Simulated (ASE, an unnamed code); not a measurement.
**CsSnBr3/CsSnI3 superlattice along [110] (30 atoms): cheaper and dearer calculations compared**

Aim: see how far forces, energy, pressure and gap of CsSnBr3/CsSnI3 superlattice along [110] (30 atoms) move when the settings change, and what each change costs. A setting counts as converged where the r.m.s. difference of forces stays under 1 % of the r.m.s. force.

Program: the unnamed code. Level of theory: Kohn-Sham DFT, PBE, PAW (set soft_2, large core), plane waves. Results are calculated unless marked as measured.

## (1) The starting structure

The cell holds 30 atoms: 6 Cs, 6 Sn, 6 Br and 12 I. Cell: a = 6.206 Å, b = 8.776 Å, c = 25.380 Å, α = 90.0°, β = 90.0°, γ = 90.0°. It derives from CsSnBr3 and CsSnI3. Cubic perovskite-type lattice with in-plane constant 6.2057 Å; 1 period of CsSnBr3 and 2 of CsSnI3 along [110], 1 x 1 in-plane cells; the two parts stretched along z by 0.8919 and 1.0; Br and I allowed to swap sites within 5.0 Å of one interface; every coordinate displaced by a Gaussian of 0.05 Å. Regions: CsSnBr3, 10 atoms (2 Cs, 2 Sn, 4 Br and 2 I); CsSnI3, 20 atoms (4 Sn, 2 Br, 4 Cs and 10 I).

What the set-up can't give: The host structure and its lattice constant were typed by rule, without a check against the phase diagram. Spin–orbit coupling is left out, which matters for the levels of the heavy elements.

## (2) Plane-wave single point

This run is the reference for what follows, at a cutoff of 420 eV.

File input.yaml:

```yaml
crystal:
  lattice:
    - [6.2057, 0.0, 0.0]
    - [0.0, 8.77619, 0.0]
    - [0.0, 0.0, 25.37986]
  atoms:
    - { symbol: Cs, position: [0.99473, 0.00445, 0.99876] }
    - { symbol: Sn, position: [0.51357, 0.01354, 0.15283] }
    - { symbol: Br, position: [0.01522, 0.99463, 0.15536] }
    - { symbol: Br, position: [0.48883, 0.76168, 0.07787] }
    - { symbol: Br, position: [0.50775, 0.24568, 0.07778] }
    - { symbol: Cs, position: [0.00369, 0.49994, 0.15591] }
    - { symbol: Sn, position: [0.49969, 0.4965, 0.30921] }
    - { symbol: Br, position: [0.99537, 0.50052, 0.31222] }
    - { symbol: I, position: [0.50618, 0.24199, 0.23312] }
    - { symbol: I, position: [0.49004, 0.75684, 0.2309] }
    - { symbol: Cs, position: [0.00236, 0.99514, 0.31152] }
    - { symbol: Sn, position: [0.50306, 0.99668, 0.48106] }
    - { symbol: I, position: [0.99182, 0.01284, 0.48187] }
    - { symbol: Br, position: [0.4963, 0.74956, 0.39373] }
    - { symbol: I, position: [0.49846, 0.2475, 0.3938] }
    - { symbol: Cs, position: [0.00931, 0.50123, 0.48392] }
    - { symbol: Sn, position: [0.4831, 0.50077, 0.65203] }
    - { symbol: I, position: [0.99725, 0.49966, 0.65217] }
    - { symbol: I, position: [0.50337, 0.24567, 0.56583] }
    - { symbol: I, position: [0.4829, 0.75435, 0.56804] }
    - { symbol: Cs, position: [0.00487, 0.00495, 0.65587] }
    - { symbol: Sn, position: [0.51268, 0.99538, 0.82783] }
    - { symbol: I, position: [0.98882, 0.98687, 0.82874] }
    - { symbol: I, position: [0.50421, 0.7431, 0.73757] }
    - { symbol: I, position: [0.50118, 0.25271, 0.74063] }
    - { symbol: Cs, position: [0.98497, 0.49624, 0.826] }
    - { symbol: Sn, position: [0.5021, 0.49741, 0.00151] }
    - { symbol: Br, position: [0.99956, 0.48979, 0.0012] }
    - { symbol: I, position: [0.49705, 0.24695, 0.91275] }
    - { symbol: I, position: [0.48553, 0.74716, 0.91593] }
kpoints:
  mp_grid: { grid: [2, 1, 1] }
hamiltonian:
  xc: pbe
  pseudopotentials: { kind: paw, core: large }
scf:
  occupations: { method: fixed }
output:
  forces: true
  stress: true
  populations: intrinsic
  dos:
    method: { smearing: { sigma: 0.1 } }
    de: 0.1
    projected:
      site_lists:
        Br: [Br]
        Cs: [Cs]
        I: [I]
        Sn: [Sn]
        CsSnBr3: [0, 1, 2, 3, 4, 5, 8, 9, 26, 27]
        CsSnI3: [6, 7, 10, 11, 12, 13, 14, 15, 16, 17, 18, 19, 20, 21, 22, 23, 24, 25, 28, 29]
  eigenvalues: true
  bader: true
  write_density: true
  write_potential: true
  volumetric_format: npy
  elf: true
```

Launch:

```sh
> dft run input.yaml --threads 4 --pin off --max-ram 8192MiB --backend cpu --events-out ev --progress --plain --runs-dir out
```

Numbers of over 12 decimals in the logs are rounded to 6 here.

Output:

```text
Engine: dft, aarch64-unknown-linux-gnu
Pseudopotentials: kind: paw
Pseudopotential: Cs, paw, valence charge 9, recommended cutoff 420 eV (normal), Cs.paw
Pseudopotential: Sn, paw, valence charge 14, recommended cutoff 420 eV (normal), Sn.paw
Pseudopotential: Br, paw, valence charge 7, recommended cutoff 420 eV (normal), Br.paw
Pseudopotential: I, paw, valence charge 7, recommended cutoff 420 eV (normal), I.paw#standard-large-core
[... 5 lines on functional and potentials left out ...]
Crystal: 30 atoms, lattice volume = 1382.248 Å³
Basis set: ecut = 420 eV, 27045 PW (Γ), exchange–correlation on 90×120×360 points (8 copies of the dense FFT grid, shifted against one another)
Bands: 162, of which v1, the nominal top of the filled ones, is band 132 counted from 1 (131 counted from 0)
Symmetry: 1 space group operations
Space group: P1 (ITA 1), of the structure as read, at distance tolerance 1.1e-4 Å
k-points: 2
[... 9 lines on functional and potentials left out ...]
Initial density: superposition of atomic densities (chi_scale 0.1, normalization cell, long waves 47 % of neutral atoms (reshape's long-wave potential 1.47 eV rms, cloud 3.83 Å wide))
Initial wavefunctions: pseudopotential atomic-orbital guess
Functional: x = pbe(κ = 0.804, μ = 0.219515), c = pbe(β = 0.066725)
SCF iter   1: F=—  HF=-148916.143464 eV  |F-HF|=—  |Δ(HF+E_count)|=         —  Δρ=1.90e-2  dr2=3.65e1  ethr=3.10e-3  ⟨swp⟩=5.0  Hψ=1126  notcnv=0  defer=53
preconditioner: auto → Resta (q_TF=auto, 2.070 Å⁻¹)  ε∞=3.7  [insulator: Δε(μ)=0.089 eV  Ē_g=7.814 eV  n_scr=196 (ndim 8)  ℏωp=12.8 eV  f_vac=0.008  ε∞_Penn≈3.7]
SCF iter   2: F=—  HF=-148912.247414 eV  |F-HF|=—  |Δ(HF+E_count)|=    3.90e0  Δρ=1.08e-2  dr2=2.18e1  ethr=3.10e-3  ⟨swp⟩=3.5  Hψ=626  notcnv=0  defer=56
SCF iter   3: F=—  HF=-148910.356863 eV  |F-HF|=—  |Δ(HF+E_count)|=    1.89e0  Δρ=6.73e-3  dr2=2.48e0  ethr=3.10e-3  ⟨swp⟩=4.0  Hψ=775  notcnv=0  defer=55
SCF iter   4: F=—  HF=-148909.446519 eV  |F-HF|=—  |Δ(HF+E_count)|=   9.10e-1  Δρ=2.46e-3  dr2=4.57e-1  ethr=9.39e-4  ⟨swp⟩=3.0  Hψ=648  notcnv=0  defer=55
SCF iter   5: F=—  HF=-148909.334560 eV  |F-HF|=—  |Δ(HF+E_count)|=   1.12e-1  Δρ=1.21e-3  dr2=8.28e-2  ethr=1.73e-4  ⟨swp⟩=3.0  Hψ=441  notcnv=0  defer=56
SCF iter   6: F=—  HF=-148909.327650 eV  |F-HF|=—  |Δ(HF+E_count)|=   6.91e-3  Δρ=4.60e-4  dr2=1.26e-2  ethr=3.14e-5  ⟨swp⟩=3.5  Hψ=380  notcnv=0  defer=56
SCF iter   7: F=—  HF=-148909.327664 eV  |F-HF|=—  |Δ(HF+E_count)|=   1.45e-5  Δρ=1.80e-4  dr2=2.34e-3  ethr=4.77e-6  ⟨swp⟩=3.0  Hψ=560  notcnv=0  defer=56
SCF iter   8: F=—  HF=-148909.327607 eV  |F-HF|=—  |Δ(HF+E_count)|=   5.72e-5  Δρ=6.92e-5  dr2=1.67e-4  ethr=8.86e-7  ⟨swp⟩=2.5  Hψ=536  notcnv=0  defer=56
SCF iter   9: F=—  HF=-148909.327646 eV  |F-HF|=—  |Δ(HF+E_count)|=   3.88e-5  Δρ=2.14e-5  dr2=1.63e-5  ethr=6.31e-8  ⟨swp⟩=2.5  Hψ=541  notcnv=0  defer=56
SCF iter  10: F=—  HF=-148909.327476 eV  |F-HF|=—  |Δ(HF+E_count)|=   1.70e-4  Δρ=5.49e-6  dr2=1.37e-6  ethr=6.18e-9  ⟨swp⟩=2.0  Hψ=540  notcnv=0  defer=56
SCF iter  11: F=—  HF=-148909.327477 eV  |F-HF|=—  |Δ(HF+E_count)|=   2.73e-7  Δρ=2.17e-6  dr2=2.33e-7  ethr=5.19e-10  ⟨swp⟩=2.5  Hψ=541  notcnv=0  defer=56
SCF iter  12: F=-148909.327477 eV  HF=-148909.327477 eV  |F-HF|=3.35e-9  |Δ(HF+E_count)|=   2.73e-8  Δρ=6.85e-7  dr2=2.41e-8  ethr=3.79e-11  ⟨swp⟩=34.0  Hψ=4272  notcnv=0
SCF 1 converged in 12 iterations: F = -148909.327477 eV  dr2 = 2.41e-8
  greatest PAW one-centre occupation: 0.993 electrons in one spin orbital (limit 2), on the Sn atom at site 26 (counted from 0), in its partial waves of l = 2
SCF converged after 12 iterations
Free energy (F): -148909.327477 eV
Harris-Foulkes:  -148909.327477 eV  (|F-HF|=3.35e-9)
Internal energy: -148909.327477 eV  (E = F + TS)
E sigma→0 (E₀):  -148909.327477 eV
Fermi energy:    4.075633 eV
--- Per-component energies (eV) ---
  E_band       = -1715.826280
  E_kinetic    = 3850.133256
  E_local      = -15285.517064  (includes V_loc(G=0)·N_el)
  E_nonlocal   = 1409.725294
  E_hartree    = 6894.326303
  E_xc         = -10098.459690
  E_vxc        = -3247.174324  (∫ρ·V_xc dr)
  E_paw        = -122785.935553  (= ΣΔE_a)
  E_vpaw       = -2231.640411  (= ΣTr[D̂ρ^β])
  E_aug_tail   = 0.000497  (compensation charges beyond the density's cutoff)
  E_ewald      = -12893.600519
  E_smearing   = -0.000000  (= −TS)
  E_closure    = -0.000000  (closes the sum)
  Σ components = -148909.327477   (vs F -148909.327477, Δ=0.00e0)
--- Forces (eV/Å), atoms counted from 1 ---
  atom   1  Cs     0.01163388    -0.01701005     0.04820652
  atom   2  Sn     0.06413791    -0.70429831    -0.68108552
  atom   3  Br     0.03577958     0.03979287     0.00268291
  atom   4  Br    -0.02650476    -0.40246466    -0.37182733
  atom   5  Br    -0.06987787     0.43502961    -0.33615729
  atom   6  Cs     0.00614028     0.06494384    -0.04309782
  atom   7  Sn     0.10088948     0.59915233     0.85908330
  atom   8  Br    -0.01560956    -0.00252366    -0.04670562
  atom   9  I     -0.06128818     0.27922995     0.31316551
  atom  10  I     -0.05627244    -0.16297183     0.20356296
  atom  11  Cs     0.00785086    -0.07510240     0.08896973
  atom  12  Sn     0.10589180    -0.27696124    -0.45731796
  atom  13  I     -0.08118920     0.10781654     0.03511960
  atom  14  Br    -0.01712357    -0.03197673     0.03074300
[...]
atom  29  I     -0.01525770     0.02149121    -0.00334380
  atom  30  I     -0.03428621     0.07226757    -0.10184937
  max |Σ_I F_I| component: 5.22e-5 eV/Å
--- Stress (GPa, compression-positive) ---
        0.761504      -0.008289      -0.002509
       -0.008289       1.980038      -0.120726
       -0.002509      -0.120726       0.771324
  P = ⅓ Tr σ = 1.1710 GPa (11.710 kbar)
--- Band table (eV) ---
  k-point 0: bands = ["-18.2632", "-18.2573", "-18.2544", "-18.2237", [... 146 levels ...], "7.7200", "7.7701", "7.7830", "7.7952", "7.8909", "7.9148", "7.9332", "7.9778", "8.0566", "8.0771", "8.1224", "8.1501"]
  k-point 1: bands = ["-18.2616", "-18.2569", "-18.2545", "-18.2238", [... 146 levels ...], "7.7699", "7.8560", "7.9734", "8.1256", "8.1279", "8.1633", "8.1987", "8.2326", "8.3117", "8.3754", "8.4148", "8.4525"]
--- intrinsic populations: 30 sites ---
  site symbol       q [e]
     0     Cs      8.2126
     1     Sn     13.5712
     2     Br      7.5393
[...]
29      I      7.3460
  spilling = 0.000000 (of n_electrons = 264.000000)
--- Bader charges: 30 sites ---
  site symbol  charge [e]  shift [e]
     0     Cs      0.8846     0.0000
     1     Sn      1.0780     0.0001
     2     Br     -0.7296     0.0000
[...]
29      I     -0.5902     0.0000
  estimated error of the sums over rays = 3.7e-4 e
```

Wall time 1.9 min (4 threads of Arm Neoverse N1, shared host); peak memory 2.7 GiB.

The program notes that potentials were chosen by core size.

Read from the output:

- free energy: -148909.3275 eV
- free energy per atom: -4963.6442 eV/atom
- SCF cycles: 12
- pressure: 1.171 GPa
- r.m.s. force component: 0.1988 eV/Å
- longest force: 1.052 eV/Å
- Fermi energy: 4.076 eV
- gap (highest filled to lowest empty level): 0.3551 eV

The r.m.s. force component of 0.20 eV/Å and the pressure of 1.2 GPa set the scale for the differences below.

## (3) Functional PBEsol

PBEsol restores the gradient expansion of exchange for slowly varying densities and usually gives shorter bonds in solids than PBE.

This step: Kohn-Sham DFT, PBEsol, PAW (set soft_2, large core), plane waves (unnamed code).

input.yaml, the sections that differ from step 2:

```yaml
hamiltonian:
  xc: pbesol
  pseudopotentials: { kind: paw, core: large }
output:
  forces: true
  stress: true
  populations: true
  dos:
    method: { smearing: { sigma: 0.08 } }
    de: 0.1
    projected:
      site_lists:
        Br: [Br]
        Cs: [Cs]
        I: [I]
        Sn: [Sn]
        CsSnBr3: [0, 1, 2, 3, 4, 5, 8, 9, 26, 27]
        CsSnI3: [6, 7, 10, 11, 12, 13, 14, 15, 16, 17, 18, 19, 20, 21, 22, 23, 24, 25, 28, 29]
  eigenvalues: true
# crystal, kpoints, scf: as in step 2
```

Output:

```text
[...]
Crystal: 30 atoms, lattice volume = 1382.248 Å³
Basis set: ecut = 420 eV, 27045 PW (Γ), exchange–correlation on 90×120×360 points (8 copies of the dense FFT grid, shifted against one another)
Bands: 162, of which v1, the nominal top of the filled ones, is band 132 counted from 1 (131 counted from 0)
Symmetry: 1 space group operations
[...]
k-points: 2
[...]
SCF iter   1: F=—  HF=-146711.213530 eV  |F-HF|=—  |Δ(HF+E_count)|=         —  Δρ=1.91e-2  dr2=3.81e1  ethr=3.10e-3  ⟨swp⟩=5.0  Hψ=1127  notcnv=0  defer=53
[...]
SCF iter  11: F=—  HF=-146704.046509 eV  |F-HF|=—  |Δ(HF+E_count)|=   3.15e-7  Δρ=2.36e-6  dr2=3.21e-7  ethr=6.71e-10  ⟨swp⟩=2.0  Hψ=536  notcnv=0  defer=56
SCF iter  12: F=-146704.046509 eV  HF=-146704.046509 eV  |F-HF|=1.74e-8  |Δ(HF+E_count)|=   3.71e-8  Δρ=7.83e-7  dr2=2.99e-8  ethr=3.79e-11  ⟨swp⟩=29.5  Hψ=2852  notcnv=0
SCF 1 converged in 12 iterations: F = -146704.046509 eV  dr2 = 2.99e-8
[...]
SCF converged after 12 iterations
Free energy (F): -146704.046509 eV
[...]
Internal energy: -146704.046509 eV  (E = F + TS)
E sigma→0 (E₀):  -146704.046509 eV
Fermi energy:    3.939975 eV
[...]
Σ components = -146704.046509   (vs F -146704.046509, Δ=0.00e0)
--- Forces (eV/Å), atoms counted from 1 ---
  atom   1  Cs     0.01116776    -0.00890910     0.05063365
  atom   2  Sn     0.05398281    -0.67554771    -0.66053814
  atom   3  Br     0.05862763     0.03952538     0.01652239
  atom   4  Br    -0.03363513    -0.38107688    -0.34068786
[...]
atom  30  I     -0.03559149     0.08080068    -0.09504482
  max |Σ_I F_I| component: 1.28e-5 eV/Å
--- Stress (GPa, compression-positive) ---
       -0.381110      -0.007952      -0.002589
       -0.007952       0.792054      -0.112117
       -0.002589      -0.112117      -0.485072
  P = ⅓ Tr σ = -0.0247 GPa (-0.247 kbar)
--- Band table (eV) ---
[...]
--- Löwdin populations: 30 sites ---
  site symbol       q [e]
     0     Cs      8.2339
     1     Sn     13.5694
     2     Br      7.4824
[...]
29      I      7.2882
  spilling = 0.003369 (of n_electrons = 264.000000)
```

Elapsed: 32 s, on 4 threads; peak memory 2.7 GiB; 2.1 min of CPU time.

Forces differ from the reference by 16 meV/Å r.m.s., 8.3 % of their size; the pressure by -1.2 GPa and the gap by -0.063 eV.

(Continued in part 2 of 3.)

[Logs are printed without paths, hosts, clocks, repeated set-up lines and the standing remarks that a program may print on its own settings, such as how far it seeks lower states.]

[Hosts, paths, dates, database ids (printed as entryN), source tags and the programs' standing remarks are cut or masked in the printed files.]
